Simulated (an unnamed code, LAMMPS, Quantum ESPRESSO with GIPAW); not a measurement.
# Reading the 31P spectrum of a model phosphosilicate glass

The model is a phosphosilicate glass of 27 atoms, P2Si6CaO18, relaxed by DFT. Its 31P parameters were calculated by GIPAW (PBE, shifts against 85 % H3PO4).

Simulated spectrum: 31P MAS at 25 kHz, 9.4 T (162.2 MHz), lines broadened by 4 ppm; rigid lattice, with dipolar and J couplings left out.

```json
{"δ (ppm)": "153", "intensity": "0.00"}
{"δ (ppm)": "143", "intensity": "0.00"}
{"δ (ppm)": "132", "intensity": "0.00"}
{"δ (ppm)": "122", "intensity": "0.01"}
{"δ (ppm)": "112", "intensity": "0.00"}
{"δ (ppm)": "101", "intensity": "0.00"}
{"δ (ppm)": "91", "intensity": "0.00"}
{"δ (ppm)": "80", "intensity": "0.00"}
{"δ (ppm)": "70", "intensity": "0.00"}
{"δ (ppm)": "59", "intensity": "0.00"}
{"δ (ppm)": "49", "intensity": "0.00"}
{"δ (ppm)": "38", "intensity": "0.00"}
{"δ (ppm)": "28", "intensity": "0.00"}
{"δ (ppm)": "17", "intensity": "0.00"}
{"δ (ppm)": "7", "intensity": "0.00"}
{"δ (ppm)": "-3", "intensity": "0.00"}
{"δ (ppm)": "-14", "intensity": "0.00"}
{"δ (ppm)": "-24", "intensity": "0.05"}
{"δ (ppm)": "-30", "intensity": "0.91"}
{"δ (ppm)": "-35", "intensity": "0.03"}
{"δ (ppm)": "-45", "intensity": "0.06"}
{"δ (ppm)": "-50", "intensity": "1.00"}
{"δ (ppm)": "-56", "intensity": "0.03"}
{"δ (ppm)": "-66", "intensity": "0.00"}
{"δ (ppm)": "-77", "intensity": "0.00"}
{"δ (ppm)": "-87", "intensity": "0.00"}
{"δ (ppm)": "-98", "intensity": "0.00"}
{"δ (ppm)": "-108", "intensity": "0.00"}
{"δ (ppm)": "-118", "intensity": "0.00"}
{"δ (ppm)": "-129", "intensity": "0.00"}
{"δ (ppm)": "-139", "intensity": "0.00"}
{"δ (ppm)": "-150", "intensity": "0.00"}
{"δ (ppm)": "-160", "intensity": "0.00"}
{"δ (ppm)": "-171", "intensity": "0.00"}
{"δ (ppm)": "-181", "intensity": "0.01"}
{"δ (ppm)": "-192", "intensity": "0.00"}
{"δ (ppm)": "-202", "intensity": "0.00"}
{"δ (ppm)": "-212", "intensity": "0.00"}
```

Well-separated maxima, weaker and overlapping ones left out (ppm: height): -30: 0.91, -50: 1.00. Spinning sidebands lie 154 ppm apart.

| line | δ_iso (ppm) | span on the shift scale (ppm) |
| --- | --- | --- |
| 1 | -29.2 | 175.3 |
| 2 | -50.0 | 22.3 |

Which structural unit stands behind each line?

In the model: Q3: line 1; Q4: line 2. The classes stand apart in shift.

| atom | surroundings | further | mean bond (Å) | bridge angle (°) | δ_iso (ppm) |
| --- | --- | --- | --- | --- | --- |
| P1 | Q3 | next 3 Si | 1.558 | 133 | -29.2 |
| P2 | Q4 | next 4 Si | 1.534 | 152 | -50.0 |

The mean 31P shift falls with the number of bridging anions, by 21 ppm per bridge from Q3 to Q4, the order on which Qn assignments rest, though with so few atoms angles weigh in as well. A cell this small, quenched at 20 K/ps, samples local units but gives no reliable shares of them. The k mesh (2×2×2, shifted) is coarse and was not converged for this cell. The reference line of 31P has a scatter of 0.93 ppm.

Wall times in the study that this comes from, which may hold more runs than are used here (PBE, CaSi6P2O18, 27 atoms, k-mesh 2×2×2, cutoff 50 Ry), all on 4 MPI ranks of Arm Neoverse V1, shared host:

| program | run | wall time |
| --- | --- | --- |
| Quantum ESPRESSO | SCF | 3.4 min |
| Quantum ESPRESSO's gipaw.x | NMR shieldings | 29 min |

Each time is that of one step. Some steps read the files of earlier runs, which need not all be listed here.

[Logs are printed without paths, hosts, clocks, repeated set-up lines and the standing remarks that a program may print on its own settings, such as how far it seeks lower states.]

[Hosts, paths, dates, database ids (printed as entryN), source tags and the programs' standing remarks are cut or masked in the printed files.]

[Where a shifted k mesh is named, it is that of the shielding runs; field gradients and relaxations by the unnamed code can have run on the unshifted mesh.]

[This study's Quantum ESPRESSO runs used a patched development version (8.0dev).]
